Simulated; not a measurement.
## What other settings do to the phonons of KTaSe3 (model cell, started as cubic perovskite with Ta in the octahedra)

Wanted: the effect of changed and faulty phonon settings on KTaSe3 (model cell, started as cubic perovskite with Ta in the octahedra).

Main program and level: unnamed code; DFT LDA, scalar-relativistic, plane waves, PAW; PAW set soft_1.

Report form: the programs' logs are mostly left out.

The structure was built from a prototype and need not be the compound's stable phase.

**1. The structure**

It takes space group Pm-3m (No. 221, cubic). The conventional cell has a = 4.999 Å, b = 4.999 Å, c = 4.999 Å, α = 90.00°, β = 90.00°, γ = 90.00°. Nearest to K lie 12 Se at 3.53 Å. Nearest to Ta lie 6 Se at 2.50 Å. Nearest to Se lie 2 Ta at 2.50 Å and 4 K at 3.53 Å. Farther neighbours and most contacts between anions are not listed.

**2. Linear response at the zone centre**

The cell comes from relaxations at this level that are not shown. The zone centre comes first: it holds the modes that light can see, as far as symmetry allows. No field response is asked, since the mesh shows no gap.

input.yaml

```yaml
crystal:
  lattice:
    - [4.998906978, 0.0, 0.0]
    - [0.0, 4.998906978, 0.0]
    - [0.0, 0.0, 4.998906978]
  atoms:
    - { symbol: K, position: [0.0, 0.0, 0.0] }
    - { symbol: Ta, position: [0.5, 0.5, 0.5] }
    - { symbol: Se, position: [0.5, 0.5, 0.0] }
    - { symbol: Se, position: [0.5, 0.0, 0.5] }
    - { symbol: Se, position: [0.0, 0.5, 0.5] }
kpoints:
  mp_grid: { grid: [8, 8, 8] }
hamiltonian:
  xc: lda
  pseudopotentials: { kind: paw, paw: { folder: soft_1 }, xc_functional: pbe }
scf:
  occupations: { method: methfessel_paxton, width: 0.2 }
output:
  eigenvalues: true
phonons:
  method: dfpt
```

Started as:

```sh
> dft run input.yaml --threads 4 --pin off --max-ram 16384MiB --backend cpu --events-out ev --progress --plain --runs-dir out
```

Elapsed: 1.7 min, on 4 threads of Arm Neoverse V1, shared host; peak memory 2.2 GiB; 6.5 min of CPU time.

Numbers from this step:

* volume per atom: 24.98 Å³
* gap on the k-mesh: 0 eV
* sum-rule residual before enforcement: 4.05e-5 eV/Å²
* point group: m-3m
* highest optical mode at the zone centre (no LO-TO term): 230.7 cm⁻¹
* lowest optical zone-centre mode: 45.85 cm⁻¹

Patterns of degenerate modes are one choice out of their space. Modes at Γ, with each element's share of the kinetic energy:

```
mode  frequency (cm⁻¹)  symmetry  K %  Ta %  Se %
   1               0.0  acoustic    9    40    52
   2               0.0  acoustic    9    40    52
   3               0.0  acoustic    9    40    52
   4              45.9       T1u   22    48    30
   5              45.9       T1u   22    48    30
   6              45.9       T1u   22    48    30
   7              61.2       T2u    0     0   100
   8              61.2       T2u    0     0   100
   9              61.2       T2u    0     0   100
  10              80.4       T1u   69     3    27
  11              80.4       T1u   69     3    27
  12              80.4       T1u   69     3    27
  13             230.7       T1u    0     9    91
  14             230.7       T1u    0     9    91
  15             230.7       T1u    0     9    91
```

Displacements in mode 5 (45.9 cm⁻¹), the largest set to 1:
```
K1   0.07 -1.00  0.91
Ta2 -0.05  0.69 -0.63
Se3  0.04 -0.58 -0.06
Se4  0.04  0.07  0.52
Se5  0.00 -0.58  0.52
```

Displacements in mode 11 (80.4 cm⁻¹), the largest set to 1:
```
K1   0.10  1.00 -0.39
Ta2  0.01  0.10 -0.04
Se3 -0.03 -0.30  0.04
Se4 -0.03 -0.11  0.12
Se5 -0.01 -0.30  0.12
```

Before it was imposed, the acoustic sum rule was missed by 4.0e-5 eV/Å². Small misses are needed for a sound result but don't prove that mesh and cutoff are converged. The lowest optical mode is real, 45.9 cm⁻¹.

**3. The dispersion**

Stability and thermal properties need the whole zone. Linear response on a 2×2×2 q mesh gives force constants as far as a supercell of that size would.

input.yaml, as its differences from that of step 2:

```diff
@@ -22 +22,8 @@
   method: dfpt
+  qmesh: [2, 2, 2]
+  temperatures: { t_max: 1000, t_step: 50 }
+  qpath:
+    path:
+      - [[0.0, 0.0, 0.0], [0.0, 0.5, 0.0], [0.5, 0.5, 0.0], [0.0, 0.0, 0.0], [0.5, 0.5, 0.5], [0.0, 0.5, 0.0]]
+      - [[0.5, 0.5, 0.5], [0.5, 0.5, 0.0]]
+    npoints: 10
```

The job ended after 7.8 min (4 threads; peak memory 1.8 GiB).

Numbers from this step:

```yaml
sum_rule_residual_before_enforcement: 3.63e-5 eV/Å²
lowest_frequency_on_the_path: -126.6 cm⁻¹
highest_frequency_on_the_path_or_at_a_solved_wavevector: 302.9 cm⁻¹
lowest_mode_on_the_q_mesh_acoustic_modes_at_gamma_apart: -126.6 cm⁻¹
```

Frequencies (cm⁻¹) solved at each irreducible wavevector; negative means imaginary. Frequencies by wavevector, by row:

```
q in reciprocal lattice units  star  mode 1  mode 2  mode 3  mode 4  mode 13  mode 14  mode 15
                        0 0 0     1       0       0       0    45.9    230.7    230.7    230.7
                     0 0 -0.5     3      13      13    58.8    58.8    229.4    229.4    263.7
                  0 -0.5 -0.5     3   -45.4   -19.4      65      65    149.5    228.3    284.8
               -0.5 -0.5 -0.5     1  -126.6  -126.6   -48.8   -48.8    149.6    149.6    302.1
```

Symmetry leaves 4 wavevectors to solve. The lowest mode among them, the acoustic zeros apart, lies at q = (-0.5, -0.5, -0.5) and is imaginary, 126.6i cm⁻¹, so the energy falls along it.

**4. Test: the unrelaxed cell**

The change under test: the unrelaxed cell. Away from rest the second derivatives are not those of a minimum. Against the base run the input also has a cap on SCF iterations.

input.yaml, as its differences from that of step 3:

```diff
@@ -2,5 +2,5 @@
   lattice:
-    - [4.998906978, 0.0, 0.0]
-    - [0.0, 4.998906978, 0.0]
-    - [0.0, 0.0, 4.998906978]
+    - [5.1352, 0.0, 0.0]
+    - [0.0, 5.1352, 0.0]
+    - [0.0, 0.0, 5.1352]
   atoms:
@@ -18,2 +18,3 @@
   occupations: { method: methfessel_paxton, width: 0.2 }
+  max_iter: 50
 output:
```

Run time: 2.3 min. Hardware: 4 threads; peak memory 1.9 GiB.

The run was cut off at the time limit after its SCF cycle had converged; no result of it is taken.

The program's message: “Warning: R”

The fault put into the input: phonons at the unrelaxed input cell.

**5. Results**

```json
{"highest optical mode at the zone centre (no LO-TO term), base": "231 cm⁻¹", "lowest optical zone-centre mode, base": "45.9 cm⁻¹"}
```

**Reading.** With the unrelaxed cell the run was stopped at its time limit after 136 s, which says nothing on the setting. The base run itself has imaginary modes: it ran to its end, but the structure is not a minimum. With no gap, or one that is small against the smearing, the frequencies hang on the k mesh and the smearing, most of all near Kohn anomalies. Spin-orbit coupling is left out, which can matter for the heavy elements here. The PAW files were made for PBE and serve the other functionals too. The starting cell was built on a prototype and not taken from a measurement, so the phase need not exist. These are harmonic frequencies at zero temperature: anharmonic shifts, linewidths and thermal expansion are left out.

[Logs are printed without paths, hosts, clocks, repeated set-up lines and the standing remarks that a program may print on its own settings, such as how far it seeks lower states.]

[Hosts, paths, dates, database ids (printed as entryN), source tags and the programs' standing remarks are cut or masked in the printed files.]
